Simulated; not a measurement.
**Scatterers in a linear Hg-Br chain**

Which defect blocks the current most, and in which spin?

Main program and level: unnamed code; DFT PBE, plane waves, PAW; relaxation of a chain's period, in the first sound run; inputs show where later runs differ.

## (1) The structure

The cell holds 2 atoms: 1 Hg and 1 Br. Cell: a = 7.500 Å, b = 7.500 Å, c = 4.889 Å, α = 90.0°, β = 90.0°, γ = 90.0°. Vacuum lies along a and b. The structure's axis is c.

## (2) The relaxed wire

Band widths follow the bond lengths, so the chain is relaxed first. The atoms and the third cell vector are free; the box across stays fixed as vacuum. Moments are seeded so that a magnetic state can form if it lies lower. A Fermi-Dirac smearing is set since the result may be a metal. The pressure printed is a third of the stress's trace over the whole box, vacuum included; only the stress along the axis is relaxed.

File input.yaml:

```yaml
crystal:
  lattice:
    - [7.5, 0.0, 0.0]
    - [0.0, 7.5, 0.0]
    - [0.0, 0.0, 4.8888]
  atoms:
    - { symbol: Hg, position: [0.5, 0.5, 0.0], spin: 0.5 }
    - { symbol: Br, position: [0.5, 0.5, 0.5] }
magnetization:
  spin_polarized: true
kpoints:
  mp_grid: { grid: [1, 1, 17] }
scf:
  occupations: { method: fermi_dirac, width: 0.05 }
hamiltonian:
  xc: pbe
relax:
  cell: { fix: [a, b, alpha, beta, gamma] }
  max_steps: 60
```

The run is started by

```bash
dft run input.yaml --threads 4 --pin off --max-ram 8192MiB --backend cpu --events-out ev --progress --plain --runs-dir out
```

Numbers of over 12 decimals in the logs are rounded to 6 here.

The program printed:

```text
Engine: dft, x86_64-unknown-linux-gnu
Pseudopotentials: kind: paw
Pseudopotential: Hg, paw, valence charge 20, recommended cutoff 420 eV (normal), Hg.paw
Pseudopotential: Br, paw, valence charge 7, recommended cutoff 420 eV (normal), Br.paw
Functional definition: PBE
  parameter kappa = 0.804
  parameter beta = 0.066725
  exchange = pbe_x(kappa = kappa, mu = beta*pi^2/3)
  correlation = pbe_c(beta = beta)
Crystal: 2 atoms, lattice volume = 274.995 Å³
Basis set: ecut = 420 eV, 5369 PW (Γ), exchange–correlation on 108×108×72 points (8 copies of the dense FFT grid, shifted against one another)
Bands: 18, of which v1, the nominal top of the filled ones, is band 14 counted from 1 (13 counted from 0)
Symmetry: 16 space group operations
Space group: P4/mmm (ITA 123), of the structure as read, at distance tolerance 6.5e-5 Å
Magnetic group: BNS 123.339 (UNI 999), of the structure as read, at distance tolerance 6.5e-5 Å
k-points: 9 of 17
Non-local potential: Hg, projectors of the file, l = 0: 3, l = 1: 2, l = 2: 2, l = 3: 1
Non-local potential: Br, projectors of the file, l = 0: 2, l = 1: 2, l = 2: 2
PAW form: soft (Blöchl's): semilocal exchange-correlation on the pseudo side does not see the compensation charge
PAW one-centre angular grid: Hg, 590 points (default); XC on 64 Gauss nodes
PAW one-centre angular grid: Br, 110 points (default); XC on 64 Gauss nodes
Initial density: superposition of atomic densities (neutral atoms: chi_scale 0, normalization atom)
Starting moments: Σ|m| = 0.5 μB on 1 of 2 sites
Initial wavefunctions: pseudopotential atomic-orbital guess
Functional: x = pbe(κ = 0.804, μ = 0.219515), c = pbe(β = 0.066725)
iter 1 solved again at ethr=2.85e-3 eV; its pass at ethr=3.10e-3 eV (dr2=7.70e-1 eV) is discarded
SCF iter   1: F=—  HF=-16596.878004 eV  |F-HF|=—  |Δ(HF+E_count)|=         —  Δρ=1.18e-2 (↑1.18e-2 ↓6.51e-3)  dr2=7.58e-1  dr2_m=1.40e-1  M=0.038 μB ∫|m|=0.039 μB  β_m=0.30  ethr=2.85e-3  ⟨swp⟩=1.0  Hψ=2230  notcnv=0
preconditioner: auto → Resta (q_TF=auto, 1.853 Å⁻¹)  ε∞=1.9  [insulator: Δε(μ)=0.784 eV  Ē_g=10.273 eV  σ=0.050 eV  W_gap=0.59  n_scr=30 (ndim 8)  ℏωp=9.8 eV  f_vac=0.705  D(μ)=0.76/eV (n_scr^D=0)  ε∞_Penn≈1.9  vacuum switching on, ρ_ref=7.7e-3 e/Å³]
spin=Collinear: Resta preconditioning applied to the charge; magnetization (m = ρ↑ − ρ↓) channel mixes plain (no charge-response kernel on spin).
SCF iter   2: F=—  HF=-16596.678379 eV  |F-HF|=—  |Δ(HF+E_count)|=   2.00e-1  Δρ=6.96e-3 (↑6.96e-3 ↓5.49e-3)  dr2=1.93e-1  dr2_m=7.28e-2  M=0.029 μB ∫|m|=0.030 μB  β_m=0.30  ethr=2.81e-3  ⟨swp⟩=2.8  Hψ=520  notcnv=0
SCF iter   3: F=—  HF=-16596.614679 eV  |F-HF|=—  |Δ(HF+E_count)|=   6.37e-2  Δρ=4.56e-3 (↑3.65e-3 ↓4.56e-3)  dr2=1.82e-2  dr2_m=3.75e-2  M=0.022 μB ∫|m|=0.023 μB  β_m=0.30  ethr=7.16e-4  ⟨swp⟩=2.7  Hψ=702  notcnv=0  defer=6
SCF iter   4: F=—  HF=-16596.612957 eV  |F-HF|=—  |Δ(HF+E_count)|=   1.72e-3  Δρ=2.85e-3 (↑2.85e-3 ↓2.72e-3)  dr2=1.10e-3  dr2_m=1.93e-2  M=0.017 μB ∫|m|=0.017 μB  β_m=0.30  ethr=6.76e-5  ⟨swp⟩=2.0  Hψ=559  notcnv=0  defer=6
SCF iter   5: F=—  HF=-16596.615009 eV  |F-HF|=—  |Δ(HF+E_count)|=   2.05e-3  Δρ=2.03e-3 (↑2.03e-3 ↓1.95e-3)  dr2=1.36e-4  dr2_m=9.93e-3  M=0.013 μB ∫|m|=0.013 μB  β_m=0.30  ethr=4.07e-6  ⟨swp⟩=2.1  Hψ=532  notcnv=0  defer=6
SCF iter   6: F=—  HF=-16596.616090 eV  |F-HF|=—  |Δ(HF+E_count)|=   1.08e-3  Δρ=1.43e-3 (↑1.42e-3 ↓1.43e-3)  dr2=2.18e-5  dr2_m=5.12e-3  M=0.010 μB ∫|m|=0.010 μB  β_m=0.30  ethr=5.05e-7  ⟨swp⟩=2.0  Hψ=544  notcnv=0  defer=6
SCF iter   7: F=—  HF=-16596.616554 eV  |F-HF|=—  |Δ(HF+E_count)|=   4.64e-4  Δρ=1.03e-3 (↑1.02e-3 ↓1.03e-3)  dr2=6.58e-7  dr2_m=2.65e-3  M=0.007 μB ∫|m|=0.008 μB  β_m=0.30  ethr=8.08e-8  ⟨swp⟩=2.0  Hψ=491  notcnv=0  defer=6
Mixer restart at iter 7: flushing history
spin-set hold released at iteration 7 (site moments contracting): the magnetisation degrees of freedom join the quasi-Newton model from the next iteration; the mixer history was flushed
SCF iter   8: F=—  HF=-16596.616853 eV  |F-HF|=—  |Δ(HF+E_count)|=   2.99e-4  Δρ=7.38e-4 (↑7.34e-4 ↓7.38e-4)  dr2=1.93e-7  dr2_m=1.37e-3  M=0.005 μB ∫|m|=0.006 μB  β_m=0.65  ethr=2.44e-9  ⟨swp⟩=3.0  Hψ=686  notcnv=0  defer=6
SCF iter   9: F=—  HF=-16596.617177 eV  |F-HF|=—  |Δ(HF+E_count)|=   3.24e-4  Δρ=1.44e-5 (↑1.44e-5 ↓1.42e-5)  dr2=1.33e-7  dr2_m=4.85e-7  M=0.000 μB ∫|m|=0.001 μB  β_m=0.79  ethr=7.15e-10  ⟨swp⟩=3.9  Hψ=824  notcnv=0  defer=6
SCF iter  10: F=—  HF=-16596.617166 eV  |F-HF|=—  |Δ(HF+E_count)|=   1.16e-5  Δρ=6.25e-6 (↑5.46e-6 ↓6.25e-6)  dr2=6.25e-8  dr2_m=7.35e-8  M=0.000 μB ∫|m|=0.000 μB  β_m=0.89  ethr=3.70e-10  ⟨swp⟩=5.0  Hψ=1193  notcnv=0
SCF iter  11: F=—  HF=-16596.617166 eV  |F-HF|=—  |Δ(HF+E_count)|=   9.48e-8  Δρ=3.07e-6 (↑3.07e-6 ↓2.57e-6)  dr2=6.24e-8  dr2_m=6.74e-9  M=0.000 μB ∫|m|=0.000 μB  β_m=0.80  ethr=2.31e-10  ⟨swp⟩=4.9  Hψ=1138  notcnv=0
SCF iter  12: F=—  HF=-16596.617166 eV  |F-HF|=—  |Δ(HF+E_count)|=   1.12e-8  Δρ=2.36e-7 (↑2.23e-7 ↓2.36e-7)  dr2=1.41e-11  dr2_m=1.26e-10  M=0.000 μB ∫|m|=0.000 μB  β_m=0.90  ethr=2.31e-10  ⟨swp⟩=4.0  Hψ=1038  notcnv=0
SCF iter  13: F=-16596.617166 eV  HF=-16596.617166 eV  |F-HF|=7.28e-12  |Δ(HF+E_count)|=  2.98e-10  Δρ=3.69e-8 (↑3.69e-8 ↓3.23e-8)  dr2=7.13e-12  dr2_m=1.69e-12  M=0.000 μB ∫|m|=0.000 μB  ethr=1.00e-12  ⟨swp⟩=2.0  Hψ=631  notcnv=0
WARN: the starting moments were not kept: the SCF closed with an absolute magnetisation of 1.8e-6 μB, where they sum to 0.5 μB in size (1 site). That is at most 0.1 of that sum. Measured as dr2_m measures the in/out step, that magnetisation stands 3.4e-13 eV from none, at or under the dr2_threshold of 1.0e-7 eV: it is no larger than a step whose dr2_m would equal this threshold. The system may hold no moment; this SC [...]
SCF 1 converged in 13 iterations: F = -16596.617166 eV  dr2 = 7.13e-12
  greatest PAW one-centre occupation: 1.000 electrons in one spin orbital (limit 2), on the Hg atom at site 0 (counted from 0), in its partial waves of l = 0
relax step   1: F+E_penalty+E_count = -16596.61716572 eV  Δ(F+E_penalty+E_count) = +0.000e0 eV  max|allowed force component| = 1.136e-28 eV/Å  Δτ_max = 0.0000 Å  P = +2.013 GPa  Ω = 274.995 Å³  fix = [a, b, alpha, beta, gamma]  reactions: a +0.000, b +0.000 GPa  (13 SCF iters, dr2 threshold 1.00e-7 eV, accepted)
Crystal: 2 atoms, lattice volume = 288.401 Å³
Basis set: ecut = 420 eV, 5689 PW (Γ), exchange–correlation on 108×108×72 points (8 copies of the dense FFT grid, shifted against one another)
Initial density: handed on by an earlier stage of this run
[...]
SCF 3 converged in 7 iterations: F = -16597.013357 eV  dr2 = 2.98e-12
relax step   3: F+E_penalty+E_count = -16597.01335693 eV  Δ(F+E_penalty+E_count) = -6.611e-2 eV  max|allowed force component| = 1.262e-29 eV/Å  Δτ_max = 0.0000 Å  P = +0.242 GPa  Ω = 295.965 Å³  energy of the carried Pulay correction = -1.115e-3 eV  fix = [a, b, alpha, beta, gamma]  reactions: a +0.009, b +0.009 GPa  (7 SCF iters, dr2 threshold 2.00e-7 eV, accepted)
[...]
relax step   4: F+E_penalty+E_count = -16597.02262969 eV  Δ(F+E_penalty+E_count) = -9.273e-3 eV  max|allowed force component| = 5.680e-29 eV/Å  Δτ_max = 0.0000 Å  P = +0.052 GPa  Ω = 299.609 Å³  energy of the carried Pulay correction = -1.304e-3 eV  fix = [a, b, alpha, beta, gamma]  reactions: a +0.010, b +0.010 GPa  (7 SCF iters, dr2 threshold 2.00e-7 eV, accepted)
[...]
relax step   5: F+E_penalty+E_count = -16597.02298482 eV  Δ(F+E_penalty+E_count) = -3.551e-4 eV  max|allowed force component| = 8.204e-29 eV/Å  Δτ_max = 0.0000 Å  P = +0.009 GPa  Ω = 300.516 Å³  energy of the carried Pulay correction = -1.351e-3 eV  fix = [a, b, alpha, beta, gamma]  reactions: a +0.010, b +0.010 GPa  (6 SCF iters, dr2 threshold 4.66e-8 eV, accepted)
Initial wavefunctions: pseudopotential atomic-orbital guess (no wavefunctions were taken with the density)
iter 1 solved again at ethr=7.83e-7 eV; its pass at ethr=3.10e-3 eV (dr2=2.11e-4 eV) is discarded
SCF iter   1: F=—  HF=-16597.019441 eV  |F-HF|=—  |Δ(HF+E_count)|=         —  Δρ=8.83e-5 (↑8.83e-5 ↓8.83e-5)  dr2=3.46e-6  dr2_m=5.78e-12  M=-0.000 μB ∫|m|=0.000 μB  β_m=0.30  ethr=7.83e-7  ⟨swp⟩=3.7  Hψ=2784  notcnv=0
preconditioner: auto → Resta (q_TF=auto, 1.826 Å⁻¹)  ε∞=1.9  [insulator: Δε(μ)=0.705 eV  Ē_g=10.000 eV  σ=0.050 eV  W_gap=0.75  n_scr=30 (ndim 8)  ℏωp=9.3 eV  f_vac=0.709  D(μ)=0.88/eV (n_scr^D=0)  ε∞_Penn≈1.9  vacuum switching on, ρ_ref=7.3e-3 e/Å³]
spin=Collinear: Resta preconditioning applied to the charge; magnetization (m = ρ↑ − ρ↓) channel mixes plain (no charge-response kernel on spin).
SCF iter   2: F=—  HF=-16597.021547 eV  |F-HF|=—  |Δ(HF+E_count)|=   2.11e-3  Δρ=6.18e-5 (↑6.18e-5 ↓6.18e-5)  dr2=1.63e-6  dr2_m=2.91e-12  M=-0.000 μB ∫|m|=0.000 μB  β_m=0.62  ethr=1.28e-8  ⟨swp⟩=2.0  Hψ=572  notcnv=0
SCF iter   3: F=—  HF=-16597.023801 eV  |F-HF|=—  |Δ(HF+E_count)|=   2.25e-3  Δρ=2.86e-6 (↑2.85e-6 ↓2.86e-6)  dr2=3.95e-8  dr2_m=3.56e-13  M=-0.000 μB ∫|m|=0.000 μB  β_m=0.64  ethr=6.04e-9  ⟨swp⟩=2.6  Hψ=586  notcnv=0
SCF iter   4: F=—  HF=-16597.023806 eV  |F-HF|=—  |Δ(HF+E_count)|=   5.52e-6  Δρ=8.43e-7 (↑8.42e-7 ↓8.43e-7)  dr2=5.57e-9  dr2_m=1.16e-13  M=-0.000 μB ∫|m|=0.000 μB  β_m=0.78  ethr=1.46e-10  ⟨swp⟩=2.3  Hψ=531  notcnv=0
SCF iter   5: F=—  HF=-16597.023807 eV  |F-HF|=—  |Δ(HF+E_count)|=   2.36e-7  Δρ=1.54e-7 (↑1.53e-7 ↓1.54e-7)  dr2=5.06e-10  dr2_m=1.86e-14  M=-0.000 μB ∫|m|=0.000 μB  β_m=0.80  ethr=2.06e-11  ⟨swp⟩=2.0  Hψ=496  notcnv=0
SCF iter   6: F=—  HF=-16597.023890 eV  |F-HF|=—  |Δ(HF+E_count)|=   8.38e-5  Δρ=3.13e-7 (↑3.13e-7 ↓3.13e-7)  dr2=1.80e-9  dr2_m=2.33e-15  M=-0.000 μB ∫|m|=0.000 μB  β_m=0.80  ethr=1.87e-12  ⟨swp⟩=3.9  Hψ=790  notcnv=0
SCF iter   7: F=—  HF=-16597.023890 eV  |F-HF|=—  |Δ(HF+E_count)|=  2.40e-10  Δρ=2.89e-7 (↑2.89e-7 ↓2.89e-7)  dr2=1.52e-9  dr2_m=2.46e-15  M=-0.000 μB ∫|m|=0.000 μB  β_m=0.90  ethr=1.87e-12  ⟨swp⟩=1.0  Hψ=324  notcnv=0
SCF iter   8: F=—  HF=-16597.023890 eV  |F-HF|=—  |Δ(HF+E_count)|=   1.22e-9  Δρ=2.35e-7 (↑2.35e-7 ↓2.35e-7)  dr2=1.02e-9  dr2_m=2.16e-14  M=-0.000 μB ∫|m|=0.000 μB  β_m=0.95  ethr=1.87e-12  ⟨swp⟩=2.0  Hψ=382  notcnv=0
SCF iter   9: F=—  HF=-16597.023890 eV  |F-HF|=—  |Δ(HF+E_count)|=  7.97e-10  Δρ=1.03e-7 (↑1.03e-7 ↓1.02e-7)  dr2=1.48e-10  dr2_m=3.43e-14  M=-0.000 μB ∫|m|=0.000 μB  β_m=0.98  ethr=1.87e-12  ⟨swp⟩=2.0  Hψ=466  notcnv=0
SCF iter  10: F=—  HF=-16597.023890 eV  |F-HF|=—  |Δ(HF+E_count)|=  1.09e-11  Δρ=4.15e-8 (↑4.10e-8 ↓4.15e-8)  dr2=3.18e-11  dr2_m=3.66e-15  M=-0.000 μB ∫|m|=0.000 μB  β_m=0.99  ethr=1.00e-12  ⟨swp⟩=2.0  Hψ=444  notcnv=0
SCF iter  11: F=-16597.023890 eV  HF=-16597.023890 eV  |F-HF|=7.28e-12  |Δ(HF+E_count)|=  3.27e-11  Δρ=1.10e-8 (↑1.10e-8 ↓1.10e-8)  dr2=2.08e-12  dr2_m=5.55e-17  M=-0.000 μB ∫|m|=0.000 μB  ethr=1.00e-12  ⟨swp⟩=6.0  Hψ=1322  notcnv=0
the starting moments were not kept: the SCF closed with an absolute magnetisation of 9.9e-10 μB, where they sum to 0.5 μB in size (1 site). That is at most 0.1 of that sum. Measured as dr2_m measures the in/out step, that magnetisation stands 1.1e-19 eV from none, at or under the dr2_threshold of 2.0e-11 eV: it is no larger than a step whose dr2_m would equal this threshold.
SCF 6 converged in 11 iterations: F = -16597.023890 eV  dr2 = 2.08e-12
relax step   6: F+E_penalty+E_count = -16597.02389048 eV  Δ(F+E_penalty+E_count) = -9.057e-4 eV  max|allowed force component| = 1.341e-29 eV/Å  Δτ_max = 0.0000 Å  P = +0.008 GPa  Ω = 300.516 Å³  fix = [a, b, alpha, beta, gamma]  reactions: a +0.009, b +0.009 GPa  stress off target by 7.42e-3 GPa on what of the cell is left free  SCF on the basis re-selected at this cell (its energy is not comparable with the rows above)  (11 SCF iters)
basis re-selected at this cell: Δ(F+E_penalty+E_count) = -9.057e-4 eV, ΔP = -0.000 GPa vs the last step (what re-selecting the basis moved, of the pressure what is left beyond the Pulay correction that the steps carried, after the strain that the cell walked since its last selection, with what the two solves' SCF thresholds leave and, on support functions, any second-order correction that the steps lacked; it is no m [...]
SCF converged after 11 iterations
Magnetization: -0.0000 μB (13.5000 up, 13.5000 down)
Absolute magnetization: 0.0000 μB (∫|ρ↑−ρ↓|, with the PAW one-centre terms)
Spin contamination: 0.0000 ħ² per cell (⟨S²⟩ above its minimum at these occupations)
Per-site moments (μB) at R_I (Å): [(-1.8612913773077925e-10, 1.101892), (-1.7405685970602837e-10, 1.101892)]
Free energy (F): -16597.023890 eV
Harris-Foulkes:  -16597.023890 eV  (|F-HF|=7.28e-12)
Internal energy: -16597.017274 eV  (E = F + TS)
E sigma→0 (E₀):  -16597.020582 eV
Entropy (-TS):   -0.006616 eV (-3.308 meV/atom)
Fermi energy:    -2.845513 eV
--- Per-component energies (eV) ---
  E_band       = -785.234929
  E_kinetic    = 735.817173
  E_local      = -6576.470297  (includes V_loc(G=0)·N_el)
  E_nonlocal   = 143.545202
  E_hartree    = 2865.343146
  E_xc         = -482.853894
  E_vxc        = -362.953987  (∫ρ·V_xc dr)
  E_paw        = -12192.522049  (= ΣΔE_a)
  E_vpaw       = -455.860130  (= ΣTr[D̂ρ^β])
  E_aug_tail   = 0.000916  (compensation charges beyond the density's cutoff)
  E_ewald      = -1089.877472
  E_smearing   = -0.006616  (= −TS)
  E_closure    = 0.000000  (closes the sum)
  Σ components = -16597.023890   (vs F -16597.023890, Δ=0.00e0)
--- Forces (eV/Å), atoms counted from 1 ---
  atom   1  Hg    -0.00000000    -0.00000000     0.00000000
  atom   2  Br     0.00000000     0.00000000     0.00000000
  max |Σ_I F_I| component: 2.52e-29 eV/Å
--- Stress (GPa, compression-positive) ---
        0.008647       0.000000       0.000000
        0.000000       0.008647       0.000000
        0.000000       0.000000       0.007421
  P = ⅓ Tr σ = 0.0082 GPa (0.082 kbar)
--- Relaxed structure (5 steps of the walk, 5 accepted, 1 SCFs on fresh bases) ---
  F+E_penalty+E_count = -16597.02389048 eV   max|allowed force component| = 1.341e-29 eV/Å   (the final SCF, on the basis selected at the relaxed cell)
  cell:  # Å, volume = 300.5161 Å³
    - [7.5, 0.0, 0.0]
    - [0.0, 7.5, 0.0]
    - [0.0, 0.0, 5.342508]
  atoms:
    - { symbol: Hg, position: [0.5, 0.5, 0.0] }
    - { symbol: Br, position: [0.5, 0.5, 0.500000] }
```

Elapsed: 4.1 s, on 4 threads of AMD EPYC 9R45, shared host; peak memory 0.62 GiB.

Step by step:

```tsv
step	energy less that of the first step (eV)	largest force component (eV/Å)	pressure (GPa)	volume (Å³)
1	0.0000	0.0000	2.01	275.00
2	-0.3301	0.0000	0.73	288.40
3	-0.3962	0.0000	0.24	295.96
4	-0.4055	0.0000	0.05	299.61
5	-0.4058	0.0000	0.01	300.52
6*	-0.4067	0.0000	0.01	300.52
```

Relaxation steps marked * repeat the geometry before them on a plane-wave basis chosen anew for their cell, so energy and pressure can jump there.

Forces are held to the 16 operations that the run works with; a distortion that breaks them can't arise in this run.

```tsv
cell as run	before	after	change
c (Å)	4.889	5.343	+9.3 %
```

The relaxed structure:

```cif
data_structure
_symmetry_space_group_name_H-M 'P 1'
_symmetry_Int_Tables_number 1
_cell_length_a 7.5000
_cell_length_b 7.5000
_cell_length_c 5.3425
_cell_angle_alpha 90.000
_cell_angle_beta 90.000
_cell_angle_gamma 90.000
_cell_volume 300.52
loop_
_atom_site_label
_atom_site_type_symbol
_atom_site_fract_x
_atom_site_fract_y
_atom_site_fract_z
_atom_site_occupancy
Hg1 Hg 0.50000 0.50000 0.00000 1
Br2 Br 0.50000 0.50000 0.50000 1
```

This step gave:

- energy at zero smearing: -16597.0206 eV
- cell length along the wire: 5.343 Å

The cell's length comes to 5.343 Å with no moment.

## (3) The perfect wire

This step: DFT PBE, plane waves, PAW; channels and complex bands of a perfect chain.

At the relaxed period the Bloch states of the perfect chain are found at each energy: those that move forward count the open channels, and those that decay describe how a disturbance dies away inside the wire itself. An energy step of 0.035 eV is under the 0.039 eV that the program asks for its thermal average at 300 K.

File input.yaml:

```yaml
crystal:
  lattice:
    - [7.5, 0.0, 0.0]
    - [0.0, 7.5, 0.0]
    - [0.0, 0.0, 5.3425080308]
  atoms:
    - { symbol: Hg, position: [0.5, 0.5, 0.0] }
    - { symbol: Br, position: [0.5, 0.5, 0.5] }
kpoints:
  mp_grid: { grid: [1, 1, 15] }
scf:
  occupations: { method: fermi_dirac, width: 0.05 }
hamiltonian:
  xc: pbe
output:
  transmission:
    e_range: [-2, 2]
    de: 0.035
    kmesh: [1, 1]
    reduced_basis: true
    leads: [[0, 0]]
```

The program printed:

```text
[...]
Crystal: 2 atoms, lattice volume = 300.516 Å³
Basis set: ecut = 420 eV, 5913 PW (Γ)
Bands: 18, of which v1, the nominal top of the filled ones, is band 14 counted from 1 (13 counted from 0)
Symmetry: 16 space group operations
[...]
k-points: 8 of 15
[...]
SCF iter   1: F=—  HF=-16597.018889 eV  |F-HF|=—  |Δ(HF+E_count)|=         —  Δρ=2.42e-3  dr2=2.94e-2  ethr=1.77e-3  ⟨swp⟩=8.5  Hψ=829  notcnv=0
[...]
SCF iter   6: F=-16597.022077 eV  HF=-16597.022077 eV  |F-HF|=4.71e-8  |Δ(HF+E_count)|=   5.46e-7  Δρ=5.24e-6  dr2=8.67e-8  ethr=3.70e-10  ⟨swp⟩=5.2  Hψ=536  notcnv=0
SCF 1 converged in 6 iterations: F = -16597.022077 eV  dr2 = 8.67e-8
[...]
transmission: 7 of 42 steps passed
transmission: 14 of 42 steps passed
[...]
transmission: 42 of 42 steps passed
SCF converged after 6 iterations
Free energy (F): -16597.022077 eV
[...]
Internal energy: -16597.014579 eV  (E = F + TS)
E sigma→0 (E₀):  -16597.018328 eV
Entropy (-TS):   -0.007498 eV (-3.749 meV/atom)
Fermi energy:    -2.581388 eV
[...]
--- Band table (eV; the first three rows and the last of 8) ---
  k-point 0: bands = [... 10 lower, -6.4559, -5.0062, -5.0062, -4.7642, 1.5048, 1.8094, 1.8094, 3.0688]
  k-point 1: bands = [... 10 lower, -6.5334, -4.9891, -4.9891, -4.5463, 1.5270, 1.7727, 1.7727, 3.0912]
  k-point 2: bands = [... 10 lower, -6.6726, -4.9404, -4.9404, -4.0102, 1.5935, 1.6687, 1.6687, 3.1584]
  k-point 7: bands = [... 10 lower, -6.9276, -4.5946, -4.5946, -0.4999, 0.9715, 0.9715, 2.0149, 3.0690]
--- Transmission ---
  basis      : 497 plane waves across, 7 finite elements along
  points     : 1, standing for a mesh of 1 x 1
  filling    : by the input's occupations and mesh, since the crystals that have channels conduct as metals do. If one of these is a semiconductor, that mesh has misplaced its level
  energies   : 115 from -2.000000 to 1.990000 eV about the Fermi level, 0.035000 eV apart; the leads are filled to 0.000000 eV, and channels, transmission and decay are at -0.005000 eV
  crystal 0  : Hg1Br1, at the sites [0, 0], period 5.3425 Å: whole cells are its period
    offset         : up to 0.0000 Å between an atom of the period and one for which it stands
    filled         : 144.8 meV over the level at which it is neutral
    channels       : 1.000000e0 a spin
    conductance    : 1.3774e14 S/m² at 300 K; may be off by some 0.0 % by where its bands' edges are placed, 0.0 % from the distance to neutral
```

Wall time 3.6 s (4 threads); peak memory 0.55 GiB.

Reading the cycles: dr2 is the Hartree energy of the density residual (eV), the measure of convergence; HF is the Harris–Foulkes estimate of the energy, which meets the free energy F at convergence.

This step gave:

```
energy at zero smearing                                  : -16597.0183 eV
channels at the energy nearest the Fermi level, one spin : 1
conductance of the lead as this run defines it           : 1.0000 G₀
band gap                                                 : 0 eV
```

The open channels of the lead, one spin stays at 1 for energy from -2 to 1.99 eV.

The slowest values at each energy, most degenerate partners merged, listed up to 1.5 1/Å. The Im kz of the slowest decaying states by energy, zero at the Fermi level:

```tsv
energy (eV)	decay 1 (Å⁻¹)	decay 2 (Å⁻¹)	decay 3 (Å⁻¹)	decay 4 (Å⁻¹)
-2.0000	0.0514	1.24	1.37	1.47
-1.7550	0.256	1.25	1.34	1.45
-1.5100	0.332	1.25	1.31	1.42
-1.2650	0.380	1.26	1.28	1.40
-0.9850	0.416	1.24	1.26	1.37
-0.7400	0.438	1.21	1.26	1.34
-0.4950	0.454	1.17	1.26	1.31
-0.2500	0.464	1.14	1.26	1.29
-0.0050	0.471	1.10	1.26	1.26
0.2400	0.474	1.07	1.23	1.26
0.4850	0.474	1.03	1.20	1.25
0.7650	0.470	0.988	1.17	1.23
1.0100	0.464	0.949	1.14	1.20
1.2550	0.455	0.908	1.10	1.18
1.5000	0.443	0.866	1.07	1.15
1.7450	0.428	0.821	1.04	1.12
```

By hand: the program gives 1.3774 × 10^14 S/m² over the cell's cross-section of 56.25 Å² = 5.625 × 10^-19 m², so one cell conducts 7.748 × 10^-5 S. Divided by G0 = 2e²/h = 7.748 × 10^-5 S this is 1.000 G0, a resistance of 12.9 kΩ.

At the computed energy nearest the Fermi level there are 1 channel a spin, and the thermal average gives 1.000 G₀.

[end of part 1 of 4]

[Logs are printed without paths, hosts, clocks, repeated set-up lines and the standing remarks that a program may print on its own settings, such as how far it seeks lower states.]

[Hosts, paths, dates, database ids (printed as entryN), source tags and the programs' standing remarks are cut or masked in the printed files.]
